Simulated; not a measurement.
```json
{"subject": "Sc2NS2 MXene bilayer (AA) in a perpendicular field", "lattice_ang": [[3.2968, 0.0, -0.0], [-1.6484, 2.8551, 0.0], [0.0, 0.0, 32.7478]], "atoms": [["S", 0.3333, 0.6667, 0.2748], ["Sc", 0.6667, 0.3333, 0.3258], ["N", 0.0, 0.0, 0.3643], ["Sc", 0.3333, 0.6667, 0.4031], ["S", 0.6667, 0.3333, 0.4537], ["S", 0.3333, 0.6667, 0.5463], ["Sc", 0.6667, 0.3333, 0.5969], ["N", 1.0, 1.0, 0.6357], ["Sc", 0.3333, 0.6667, 0.6742], ["S", 0.6667, 0.3333, 0.7252]], "method": "plane-wave DFT, PBE-D4, built-in PAW (and 2 further levels or steps)", "program": "unnamed code", "settings_of_one_run": "cutoff 420 eV, 18×18×1 k-mesh, smearing width 0.05 eV, 2 layers, stack Sc2NS2 MXene bilayer (AA), PAW set soft 2", "cost": "11 runs, 11 min in all on 4 threads of Intel Xeon Platinum 8488C (Sapphire Rapids), shared host (the runs of this entry)", "notes": "The program’s warnings: xc potential rough in thin density. There is no gap over 0.03 eV, with or without the field. The first relaxation ran with spin and lost its moment, and the later runs have none; other magnetic states were not tried. The MXene’s terminations sit over the metal atoms of its far layer; the site over carbon or nitrogen, which some compounds prefer, was not run.", "results": {"gap_without_field": "none", "work_function_upper_face": "6.80 eV", "equivalent_conductor_thickness_atoms_held": "16.7 Å", "equivalent_conductor_thickness_atoms_relaxed": "16.7 Å"}}
```

[Logs are printed without paths, hosts, clocks, repeated set-up lines and the standing remarks that a program may print on its own settings, such as how far it seeks lower states.]

[Hosts, paths, dates, database ids (printed as entryN), source tags and the programs' standing remarks are cut or masked in the printed files.]

[Maps of the electrostatic potential energy from the program leave out the sawtooth potential of an applied field or a dipole correction, so their vacuum need not be flat; planar profiles and work functions include it.]
